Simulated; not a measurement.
# Is InBMo in the AlB2 type a stable metal?

The plan: relax InBMo in the AlB2 type, check its phonons, and, if the lattice is stable, compute its Eliashberg function and ρ(T).

Method: DFT PBE, scalar-relativistic, plane waves, PAW; PAW set soft_1.

The structure was built from a prototype and need not be the compound's stable phase.

## 1. The structure

It takes space group P-6m2 (No. 187, hexagonal). Conventional cell: a = 3.770 Å, b = 3.770 Å, c = 3.959 Å, α = 90.00°, β = 90.00°, γ = 120.00°. Nearest to Mo lie 6 In at 2.94 Å and 6 B at 2.94 Å. Nearest to B lie 3 In at 2.18 Å and 6 Mo at 2.94 Å. Nearest to In lie 3 B at 2.18 Å and 6 Mo at 2.94 Å. Farther neighbours are not listed.

As a file:

```cif
data_structure
_symmetry_space_group_name_H-M 'P 1'
_symmetry_Int_Tables_number 1
_cell_length_a 3.7701
_cell_length_b 3.7701
_cell_length_c 3.9586
_cell_angle_alpha 90.000
_cell_angle_beta 90.000
_cell_angle_gamma 120.000
_cell_volume 48.73
loop_
_atom_site_label
_atom_site_type_symbol
_atom_site_fract_x
_atom_site_fract_y
_atom_site_fract_z
_atom_site_occupancy
Mo1 Mo 0.00000 0.00000 0.00000 1
B2 B 0.33333 0.66667 0.50000 1
In3 In 0.66667 0.33333 0.50000 1
```

## 2. Relaxation

The structure is brought to rest under this functional.

input.yaml reads:

```yaml
crystal:
  lattice:
    - [3.7701, 0.0, 0.0]
    - [-1.88505, 3.265, 0.0]
    - [0.0, 0.0, 3.9586]
  atoms:
    - { symbol: Mo, position: [0.0, 0.0, 0.0] }
    - { symbol: B, position: [0.33333333, 0.66666667, 0.5] }
    - { symbol: In, position: [0.66666667, 0.33333333, 0.5] }
kpoints:
  mp_grid: { grid: [9, 9, 8] }
hamiltonian:
  xc: pbe
  pseudopotentials: { kind: paw, paw: { folder: soft_1 } }
scf:
  occupations: { method: gaussian, width: 0.1 }
output:
  forces: true
  stress: true
  eigenvalues: true
relax:
  adjacent_minimum: "off"
  f_tol: 0.005
  max_steps: 80
  cell: { stress_tol: 0.05 }
```

Launch:

```bash
dft run input.yaml --threads 4 --pin off --max-ram 12288MiB --backend cpu --events-out ev --progress --plain --runs-dir out
```

Numbers of over 12 decimals in the logs are rounded to 6 here.

The log of the run:

```text
Engine: dft, x86_64-unknown-linux-gnu
Pseudopotentials: kind: paw
Pseudopotential: Mo, paw, valence charge 14, recommended cutoff 420 eV (normal), soft_1/Mo.paw
Pseudopotential: B, paw, valence charge 3, recommended cutoff 420 eV (normal), soft_1/B.paw
Pseudopotential: In, paw, valence charge 13, recommended cutoff 420 eV (normal), soft_1/In.paw
Functional definition: PBE
  parameter kappa = 0.804
  parameter beta = 0.066725
  exchange = pbe_x(kappa = kappa, mu = beta*pi^2/3)
  correlation = pbe_c(beta = beta)
Crystal: 3 atoms, lattice volume = 48.728 Å³
Basis set: ecut = 420 eV, 937 PW (Γ), exchange–correlation on 54×54×54 points (8 copies of the dense FFT grid, shifted against one another)
Bands: 19, of which v1, the nominal top of the filled ones, is band 15 counted from 1 (14 counted from 0)
Symmetry: 12 space group operations
Space group: P-6m2 (ITA 187), of the structure as read, at distance tolerance 3.7e-5 Å
k-points: 60 of 648 (time reversal used)
Non-local potential: Mo, projectors of the file, l = 0: 3, l = 1: 2, l = 2: 2, l = 3: 1
Non-local potential: B, projectors of the file, l = 0: 2, l = 1: 2, l = 2: 1
Non-local potential: In, projectors of the file, l = 0: 2, l = 1: 2, l = 2: 2, l = 3: 1
PAW form: soft (Blöchl's): semilocal exchange-correlation on the pseudo side does not see the compensation charge
PAW one-centre angular grid: Mo, 590 points (default); XC on 64 Gauss nodes
PAW one-centre angular grid: B, 110 points (default); XC on 64 Gauss nodes
PAW one-centre angular grid: In, 590 points (default); XC on 64 Gauss nodes
Initial density: superposition of atomic densities (chi_scale 0.1, normalization cell, long waves kept (reshape's long-wave potential 0.00 eV rms))
Initial wavefunctions: pseudopotential atomic-orbital guess
Functional: x = pbe(κ = 0.804, μ = 0.219515), c = pbe(β = 0.066725)
SCF iter   1: F=—  HF=-10709.182751 eV  |F-HF|=—  |Δ(HF+E_count)|=         —  Δρ=1.31e-1  dr2=1.96e1  ethr=3.10e-3  ⟨swp⟩=5.6  Hψ=5189  notcnv=0
preconditioner: auto → Kerker (q_TF=auto, 2.516 Å⁻¹)  [metal: Δε(μ)=0.016 eV  Ē_g=11.455 eV  σ=0.100 eV  W_gap=0.09  n_scr=20 (ndim 8)  ℏωp=25.0 eV  f_vac=0.000  D(μ)=2.76/eV (n_scr^D=22)]
SCF iter   2: F=—  HF=-10705.850331 eV  |F-HF|=—  |Δ(HF+E_count)|=    3.33e0  Δρ=2.19e-2  dr2=1.85e-1  ethr=3.10e-3  ⟨swp⟩=3.0  Hψ=2910  notcnv=0  defer=5
SCF iter   3: F=—  HF=-10705.851172 eV  |F-HF|=—  |Δ(HF+E_count)|=   8.42e-4  Δρ=1.34e-2  dr2=5.22e-2  ethr=6.16e-4  ⟨swp⟩=1.4  Hψ=1653  notcnv=0
SCF iter   4: F=—  HF=-10705.856051 eV  |F-HF|=—  |Δ(HF+E_count)|=   4.88e-3  Δρ=2.06e-3  dr2=2.23e-3  ethr=1.74e-4  ⟨swp⟩=2.9  Hψ=2028  notcnv=0
SCF iter   5: F=—  HF=-10705.855941 eV  |F-HF|=—  |Δ(HF+E_count)|=   1.10e-4  Δρ=6.88e-4  dr2=1.36e-4  ethr=7.42e-6  ⟨swp⟩=2.7  Hψ=1806  notcnv=0
SCF iter   6: F=—  HF=-10705.855947 eV  |F-HF|=—  |Δ(HF+E_count)|=   5.97e-6  Δρ=1.68e-4  dr2=1.26e-5  ethr=4.53e-7  ⟨swp⟩=2.4  Hψ=1896  notcnv=0
SCF iter   7: F=—  HF=-10705.855949 eV  |F-HF|=—  |Δ(HF+E_count)|=   1.99e-6  Δρ=5.47e-5  dr2=1.67e-6  ethr=4.20e-8  ⟨swp⟩=2.1  Hψ=1985  notcnv=0
SCF iter   8: F=-10705.855949 eV  HF=-10705.855949 eV  |F-HF|=3.22e-8  |Δ(HF+E_count)|=   2.92e-7  Δρ=1.05e-5  dr2=8.49e-8  ethr=3.33e-10  ⟨swp⟩=3.4  Hψ=4681  notcnv=0
the search or the solves at the SCF's close seem to have found levels that the self-consistency loop had missed (the run counts 1). By its estimate they hold under 1e-12 electrons; where the run keeps them, the occupations were computed again with them
SCF 1 converged in 8 iterations: F = -10705.855949 eV  dr2 = 8.49e-8
  greatest PAW one-centre occupation: 0.998 electrons in one spin orbital (limit 2), on the Mo atom at site 0 (counted from 0), in its partial waves of l = 0
relax step   1: F+E_penalty+E_count = -10705.85594860 eV  Δ(F+E_penalty+E_count) = +0.000e0 eV  max|allowed force component| = 9.252e-17 eV/Å  Δτ_max = 0.0000 Å  P = -6.235 GPa  Ω = 48.728 Å³  (8 SCF iters, dr2 threshold 1.00e-7 eV, accepted)
Crystal: 3 atoms, lattice volume = 46.335 Å³
Basis set: ecut = 420 eV, 889 PW (Γ), exchange–correlation on 54×54×54 points (8 copies of the dense FFT grid, shifted against one another)
Initial density: handed on by an earlier stage of this run
Initial wavefunctions: those handed on with the density
iter 1 solved again at ethr=4.53e-5 eV; its pass at ethr=3.10e-3 eV (dr2=1.36e-2 eV) is discarded
SCF iter   1: F=—  HF=-10706.076821 eV  |F-HF|=—  |Δ(HF+E_count)|=         —  Δρ=6.22e-3  dr2=1.25e-2  ethr=4.53e-5  ⟨swp⟩=2.0  Hψ=6867  notcnv=0
preconditioner: auto → none  [metal: Δε(μ)=0.003 eV  Ē_g=10.723 eV  σ=0.100 eV  W_gap=0.02  n_scr=8 (ndim 8)  ℏωp=25.6 eV  f_vac=0.000  D(μ)=3.42/eV (n_scr^D=28)]
SCF iter   2: F=—  HF=-10706.074923 eV  |F-HF|=—  |Δ(HF+E_count)|=   1.90e-3  Δρ=2.01e-3  dr2=1.59e-3  ethr=4.18e-5  ⟨swp⟩=2.4  Hψ=1952  notcnv=0
SCF iter   3: F=—  HF=-10706.074794 eV  |F-HF|=—  |Δ(HF+E_count)|=   1.28e-4  Δρ=1.09e-3  dr2=2.62e-4  ethr=5.29e-6  ⟨swp⟩=2.1  Hψ=1404  notcnv=0
SCF iter   4: F=—  HF=-10706.074796 eV  |F-HF|=—  |Δ(HF+E_count)|=   2.36e-6  Δρ=1.93e-4  dr2=5.80e-6  ethr=8.72e-7  ⟨swp⟩=1.6  Hψ=1353  notcnv=0
iter 5 did not close the SCF: its close was put off for the readings that it lacked (scf_convergence_deferred on its scf_iter line)
SCF iter   5: F=-10706.074799 eV  HF=-10706.074799 eV  |F-HF|=2.15e-8  |Δ(HF+E_count)|=   2.18e-6  Δρ=1.49e-5  dr2=6.70e-8  ethr=1.93e-8  ⟨swp⟩=2.6  Hψ=2030  notcnv=0
SCF iter   6: F=-10706.074799 eV  HF=-10706.074799 eV  |F-HF|=6.38e-10  |Δ(HF+E_count)|=   2.27e-9  Δρ=5.36e-6  dr2=5.94e-9  ethr=2.23e-10  ⟨swp⟩=2.4  Hψ=4349  notcnv=0
SCF 2 converged in 6 iterations: F = -10706.074799 eV  dr2 = 5.94e-9
  greatest PAW one-centre occupation: 0.999 electrons in one spin orbital (limit 2), on the Mo atom at site 0 (counted from 0), in its partial waves of l = 0
relax step   2: F+E_penalty+E_count = -10706.07479865 eV  Δ(F+E_penalty+E_count) = -2.189e-1 eV  max|allowed force component| = 2.683e-16 eV/Å  Δτ_max = 0.0000 Å  P = -1.692 GPa  Ω = 46.335 Å³  energy of the carried Pulay correction = +7.102e-4 eV  (6 SCF iters, dr2 threshold 3.00e-7 eV, accepted)
Crystal: 3 atoms, lattice volume = 45.033 Å³
Basis set: ecut = 420 eV, 887 PW (Γ), exchange–correlation on 54×54×54 points (8 copies of the dense FFT grid, shifted against one another)
iter 1 solved again at ethr=1.46e-4 eV; its pass at ethr=3.10e-3 eV (dr2=4.39e-2 eV) is discarded
SCF iter   1: F=—  HF=-10706.281818 eV  |F-HF|=—  |Δ(HF+E_count)|=         —  Δρ=9.90e-3  dr2=4.32e-2  ethr=1.46e-4  ⟨swp⟩=1.0  Hψ=6869  notcnv=0
preconditioner: auto → none  [metal: Δε(μ)=0.025 eV  Ē_g=10.884 eV  σ=0.100 eV  W_gap=0.14  n_scr=8 (ndim 8)  ℏωp=26.0 eV  f_vac=0.000  D(μ)=3.37/eV (n_scr^D=28)]
SCF iter   2: F=—  HF=-10706.275283 eV  |F-HF|=—  |Δ(HF+E_count)|=   6.53e-3  Δρ=2.66e-3  dr2=3.00e-3  ethr=1.44e-4  ⟨swp⟩=1.5  Hψ=1410  notcnv=0
SCF iter   3: F=—  HF=-10706.274758 eV  |F-HF|=—  |Δ(HF+E_count)|=   5.25e-4  Δρ=1.33e-3  dr2=6.70e-4  ethr=1.00e-5  ⟨swp⟩=2.2  Hψ=1492  notcnv=0
SCF iter   4: F=—  HF=-10706.274728 eV  |F-HF|=—  |Δ(HF+E_count)|=   2.96e-5  Δρ=2.05e-4  dr2=6.00e-6  ethr=2.23e-6  ⟨swp⟩=1.7  Hψ=1232  notcnv=0
SCF iter   5: F=—  HF=-10706.274739 eV  |F-HF|=—  |Δ(HF+E_count)|=   1.08e-5  Δρ=3.55e-5  dr2=3.95e-7  ethr=2.00e-8  ⟨swp⟩=2.2  Hψ=1831  notcnv=0
SCF iter   6: F=-10706.274739 eV  HF=-10706.274739 eV  |F-HF|=2.01e-9  |Δ(HF+E_count)|=   1.06e-9  Δρ=8.69e-6  dr2=1.90e-8  ethr=1.00e-9  ⟨swp⟩=5.2  Hψ=4843  notcnv=0
SCF 3 converged in 6 iterations: F = -10706.274739 eV  dr2 = 1.90e-8
relax step   3: F+E_penalty+E_count = -10706.27473878 eV  Δ(F+E_penalty+E_count) = -1.999e-1 eV  max|allowed force component| = 1.234e-16 eV/Å  Δτ_max = 0.0000 Å  P = +0.089 GPa  Ω = 45.033 Å³  energy of the carried Pulay correction = +1.096e-3 eV  (6 SCF iters, dr2 threshold 3.00e-7 eV, accepted)
[...]
relax step   4: F+E_penalty+E_count = -10706.44632981 eV  Δ(F+E_penalty+E_count) = -1.716e-1 eV  max|allowed force component| = 1.110e-16 eV/Å  Δτ_max = 0.0000 Å  P = -0.017 GPa  Ω = 44.337 Å³  energy of the carried Pulay correction = +1.289e-3 eV  (6 SCF iters, dr2 threshold 3.00e-7 eV, accepted)
[...]
relax step   5: F+E_penalty+E_count = -10706.52207945 eV  Δ(F+E_penalty+E_count) = -7.575e-2 eV  max|allowed force component| = 2.344e-16 eV/Å  Δτ_max = 0.0000 Å  P = +1.573 GPa  Ω = 43.376 Å³  energy of the carried Pulay correction = +1.576e-3 eV  (6 SCF iters, dr2 threshold 3.00e-7 eV, accepted)
[...]
relax step   6: F+E_penalty+E_count = -10706.52887601 eV  Δ(F+E_penalty+E_count) = -6.797e-3 eV  max|allowed force component| = 1.604e-16 eV/Å  Δτ_max = 0.0000 Å  P = +0.993 GPa  Ω = 43.280 Å³  energy of the carried Pulay correction = +1.581e-3 eV  (6 SCF iters, dr2 threshold 3.00e-7 eV, accepted)
[...]
relax step   7: F+E_penalty+E_count = -10706.53487320 eV  Δ(F+E_penalty+E_count) = -5.997e-3 eV  max|allowed force component| = 1.249e-16 eV/Å  Δτ_max = 0.0000 Å  P = -0.452 GPa  Ω = 43.746 Å³  energy of the carried Pulay correction = +1.435e-3 eV  (6 SCF iters, dr2 threshold 3.00e-7 eV, accepted)
[...]
relax step   8: F+E_penalty+E_count = -10706.53508365 eV  Δ(F+E_penalty+E_count) = -2.105e-4 eV  max|allowed force component| = 1.295e-16 eV/Å  Δτ_max = 0.0000 Å  P = +0.150 GPa  Ω = 43.587 Å³  energy of the carried Pulay correction = +1.490e-3 eV  (6 SCF iters, dr2 threshold 3.00e-7 eV, accepted)
[...]
relax step   9: F+E_penalty+E_count = -10706.53509087 eV  Δ(F+E_penalty+E_count) = -7.215e-6 eV  max|allowed force component| = 1.419e-16 eV/Å  Δτ_max = 0.0000 Å  P = +0.002 GPa  Ω = 43.625 Å³  energy of the carried Pulay correction = +1.476e-3 eV  (6 SCF iters, dr2 threshold 6.94e-8 eV, accepted)
Basis set: ecut = 420 eV, 875 PW (Γ), exchange–correlation on 54×54×48 points (8 copies of the dense FFT grid, shifted against one another)
Initial wavefunctions: pseudopotential atomic-orbital guess (no wavefunctions were taken with the density)
iter 1 solved again at ethr=2.90e-8 eV; its pass at ethr=3.10e-3 eV (dr2=8.69e-6 eV) is discarded
SCF iter   1: F=—  HF=-10706.535581 eV  |F-HF|=—  |Δ(HF+E_count)|=         —  Δρ=4.93e-4  dr2=4.03e-6  ethr=2.90e-8  ⟨swp⟩=2.9  Hψ=8366  notcnv=0
preconditioner: auto → none  [metal: Δε(μ)=0.062 eV  Ē_g=11.002 eV  σ=0.100 eV  W_gap=0.34  n_scr=8 (ndim 8)  ℏωp=26.4 eV  f_vac=0.000  D(μ)=2.11/eV (n_scr^D=20)]
SCF iter   2: F=—  HF=-10706.535696 eV  |F-HF|=—  |Δ(HF+E_count)|=   1.15e-4  Δρ=2.46e-4  dr2=9.54e-7  ethr=1.34e-8  ⟨swp⟩=1.0  Hψ=1140  notcnv=0
SCF iter   3: F=—  HF=-10706.535743 eV  |F-HF|=—  |Δ(HF+E_count)|=   4.65e-5  Δρ=1.33e-5  dr2=3.43e-8  ethr=3.18e-9  ⟨swp⟩=2.0  Hψ=1461  notcnv=0
SCF iter   4: F=—  HF=-10706.535743 eV  |F-HF|=—  |Δ(HF+E_count)|=   6.86e-8  Δρ=2.34e-6  dr2=1.01e-9  ethr=1.14e-10  ⟨swp⟩=2.0  Hψ=1962  notcnv=0
SCF iter   5: F=—  HF=-10706.535743 eV  |F-HF|=—  |Δ(HF+E_count)|=   1.16e-9  Δρ=5.05e-7  dr2=9.21e-11  ethr=3.38e-12  ⟨swp⟩=2.0  Hψ=1745  notcnv=0
SCF iter   6: F=-10706.535743 eV  HF=-10706.535743 eV  |F-HF|=5.46e-12  |Δ(HF+E_count)|=  2.36e-11  Δρ=1.44e-7  dr2=2.63e-12  ethr=1.00e-12  ⟨swp⟩=5.3  Hψ=4813  notcnv=0
SCF 10 converged in 6 iterations: F = -10706.535743 eV  dr2 = 2.63e-12
relax step  10: F+E_penalty+E_count = -10706.53574262 eV  Δ(F+E_penalty+E_count) = -6.518e-4 eV  max|allowed force component| = 1.419e-16 eV/Å  Δτ_max = 0.0000 Å  P = +0.012 GPa  Ω = 43.625 Å³  stress off target by 4.31e-2 GPa  SCF on the basis re-selected at this cell (its energy is not comparable with the rows above)  (6 SCF iters)
basis re-selected at this cell: Δ(F+E_penalty+E_count) = -6.518e-4 eV, ΔP = +0.010 GPa vs the last step (what re-selecting the basis moved, of the pressure what is left beyond the Pulay correction that the steps carried, after the strain that the cell walked since its last selection, with what the two solves' SCF thresholds leave and, on support functions, any second-order correction that the steps lacked; it is no measure of the basis error at this ecutwfc). The dense FFT grid was sized anew with the basis: this SCF ran on 27×27×24 points, the steps before it on 27×27×27, so part of this shift can come from that change (see relax.cell in the input reference). [rest of the remark cut]
SCF converged after 6 iterations
Free energy (F): -10706.535743 eV
Harris-Foulkes:  -10706.535743 eV  (|F-HF|=5.46e-12)
Internal energy: -10706.525188 eV  (E = F + TS)
E sigma→0 (E₀):  -10706.530465 eV
Entropy (-TS):   -0.010555 eV (-3.518 meV/atom)
Fermi energy:    16.003366 eV
--- Per-component energies (eV) ---
  E_band       = -51.619392
  E_kinetic    = 688.091872
  E_local      = -1849.592423  (includes V_loc(G=0)·N_el)
  E_nonlocal   = 486.862416
  E_hartree    = 705.471552
  E_xc         = -349.902187
  E_vxc        = -345.293923  (∫ρ·V_xc dr)
  E_paw        = -7501.435580  (= ΣΔE_a)
  E_vpaw       = -442.630615  (= ΣTr[D̂ρ^β])
  E_aug_tail   = 0.000202  (compensation charges beyond the density's cutoff)
  E_ewald      = -2886.021039
  E_smearing   = -0.010555  (= −TS)
  E_closure    = -0.000000  (closes the sum)
  Σ components = -10706.535743   (vs F -10706.535743, Δ=0.00e0)
--- Forces (eV/Å), atoms counted from 1 ---
  atom   1  Mo     0.00000000    -0.00000000     0.00000000
  atom   2  B      0.00000000    -0.00000000    -0.00000000
  atom   3  In    -0.00000000     0.00000000     0.00000000
  max |Σ_I F_I| component: 1.30e-16 eV/Å
--- Stress (GPa, compression-positive) ---
        0.039749      -0.000000      -0.000000
       -0.000000       0.039749      -0.000000
       -0.000000      -0.000000      -0.043122
  P = ⅓ Tr σ = 0.0121 GPa (0.121 kbar)
--- Band table (eV; the first three rows and the last of 60) ---
  k-point 0: bands = [... 11 lower, 12.2923, 13.2842, 16.0425, 16.4015, 16.4015, 17.3305, 18.1978, 18.1978]
  k-point 1: bands = [... 11 lower, 12.5247, 13.3677, 15.6717, 15.6717, 15.9142, 16.8934, 18.6218, 18.6218]
  k-point 2: bands = [... 11 lower, 13.1921, 13.1921, 14.6835, 14.6835, 16.0449, 17.0211, 18.1963, 18.1963]
  k-point 59: bands = [... 11 lower, 12.4720, 12.6062, 12.6968, 16.5793, 16.9314, 17.6086, 17.9492, 18.5324]
--- Relaxed structure (9 steps of the walk, 9 accepted, 1 SCFs on fresh bases) ---
  F+E_penalty+E_count = -10706.53574262 eV   max|allowed force component| = 1.419e-16 eV/Å   (the final SCF, on the basis selected at the relaxed cell)
  cell:  # Å, volume = 43.6252 Å³
    - [4.019533, 0, 0.0]
    - [-2.009766, 3.481017, 0.0]
    - [0.0, 0.0, 3.117856]
  atoms:
    - { symbol: Mo, position: [0, 0, 0.0] }
    - { symbol: B, position: [0.333333, 0.666667, 0.500000] }
    - { symbol: In, position: [0.666667, 0.333333, 0.500000] }
```

It took 5.3 s on 4 threads of AMD EPYC 9B45 (Zen 5), shared host; peak memory 0.49 GiB; 19 s of CPU time.

The steps of the relaxation:

```tsv
step	energy less that of the first step (eV)	largest force component (eV/Å)	pressure (GPa)	volume (Å³)
1	0.0000	0.0000	-6.24	48.73
2	-0.2188	0.0000	-1.69	46.34
3	-0.4188	0.0000	0.09	45.03
4	-0.5904	0.0000	-0.02	44.34
5	-0.6661	0.0000	1.57	43.38
6	-0.6729	0.0000	0.99	43.28
7	-0.6789	0.0000	-0.45	43.75
8	-0.6791	0.0000	0.15	43.59
9	-0.6791	0.0000	0.00	43.63
10*	-0.6798	0.0000	0.01	43.63
```

Relaxation steps marked * repeat the geometry before them on a plane-wave basis chosen anew for their cell, so energy and pressure can jump there.

Forces are held to the 12 operations that the run works with; a distortion that breaks them can't arise in this run.

```tsv
cell as run	before	after	change
a (Å)	3.770	4.020	+6.6 %
b (Å)	3.770	4.020	+6.6 %
c (Å)	3.959	3.118	-21.2 %
volume (Å³/atom)	16.24	14.54	-10.5 %
```

The relaxed structure:

```xyz
3
Lattice="4.0195 0.0000 0.0000 -2.0098 3.4810 0.0000 0.0000 0.0000 3.1179" Properties=species:S:1:pos:R:3 pbc="T T T"
Mo    0.0000    0.0000    0.0000
B     0.0000    2.3207    1.5589
In    2.0098    1.1603    1.5589
```

This step gave:

- pressure: 0.01213 GPa
- volume per atom: 14.54 Å³/atom
- metallic on mesh: yes
- gap on the k-mesh: 0 eV

The largest force is now zero by symmetry and the largest stress component 0.043 GPa.

## 3. Relaxing cell and atoms

The cell moved far, so the relaxation is started again from the new cell to confirm it.

input.yaml, the sections that differ from step 2:

```yaml
crystal:
  lattice:
    - [4.0195326956, 0.0, 0.0]
    - [-2.0097663478, 3.4810174257, 0.0]
    - [0.0, 0.0, 3.1178560315]
  atoms:
    - { symbol: Mo, position: [0.0, 0.0, 0.0] }
    - { symbol: B, position: [0.3333333333, 0.6666666667, 0.5] }
    - { symbol: In, position: [0.6666666667, 0.3333333333, 0.5] }
kpoints:
  mp_grid: { grid: [9, 9, 10] }
# hamiltonian, scf, output, relax: as in step 2
```

The log of the run:

```text
[the first part of the log is left out]
  E_vxc        = -345.283162  (∫ρ·V_xc dr)
  E_paw        = -7501.446580  (= ΣΔE_a)
  E_vpaw       = -442.644157  (= ΣTr[D̂ρ^β])
  E_aug_tail   = 0.000203  (compensation charges beyond the density's cutoff)
  E_ewald      = -2885.830600
  E_smearing   = -0.012516  (= −TS)
  E_closure    = 0.000000  (closes the sum)
  Σ components = -10706.530915   (vs F -10706.530915, Δ=0.00e0)
[...]
--- Stress (GPa, compression-positive) ---
       -0.001478      -0.000000       0.000000
       -0.000000      -0.001478       0.000000
        0.000000       0.000000       0.005780
  P = ⅓ Tr σ = 0.0009 GPa (0.009 kbar)
--- Band table (eV; the first three rows and the last of 72) ---
[...]
--- Relaxed structure (4 steps of the walk, 4 accepted, 1 SCFs on fresh bases) ---
[...]
cell:  # Å, volume = 43.6441 Å³
    - [4.014721, 0.0, 0.0]
    - [-2.007361, 3.476851, 0.0]
    - [0.0, 0.0, 3.126688]
  atoms:
    - { symbol: Mo, position: [0, 0, 0.0] }
    - { symbol: B, position: [0.333333, 0.666667, 0.5] }
    - { symbol: In, position: [0.666667, 0.333333, 0.5] }
```

Wall time 2.9 s (4 threads); peak memory 0.48 GiB; 10 s of CPU time.

Relaxation path:

```tsv
step	energy less that of the first step (eV)	largest force component (eV/Å)	pressure (GPa)	volume (Å³)
1	0.0000	0.0000	0.02	43.63
2	0.0000	0.0000	-0.15	43.68
3	-0.0001	0.0000	0.05	43.63
4	-0.0001	0.0000	0.00	43.64
5	-0.0001	0.0000	0.00	43.64
```

The log counts 1 steps on a newly chosen plane-wave basis, not all of them marked here; energy and pressure can jump at such steps.

```tsv
conventional cell, symmetrised	before	after	change
a (Å)	4.020	4.015	-0.1 %
b (Å)	4.020	4.015	-0.1 %
c (Å)	3.118	3.127	+0.3 %
volume (Å³/atom)	14.54	14.55	+0.0 %
```

Final coordinates:

```
Mo B In
1.0
     4.01472    0.00000    0.00000
    -2.00736    3.47685    0.00000
     0.00000    0.00000    3.12669
Mo B In
1 1 1
Direct
  0.00000 0.00000 0.00000
  0.33333 0.66667 0.50000
  0.66667 0.33333 0.50000
```

This step gave:

- pressure: 9.41e-4 GPa
- volume per atom: 14.55 Å³/atom

The largest force is now zero by symmetry and the largest stress component 0.0058 GPa.

(Continued in part 2 of 3.)

[Logs are printed without paths, hosts, clocks, repeated set-up lines and the standing remarks that a program may print on its own settings, such as how far it seeks lower states.]

[Hosts, paths, dates, database ids (printed as entryN), source tags and the programs' standing remarks are cut or masked in the printed files.]
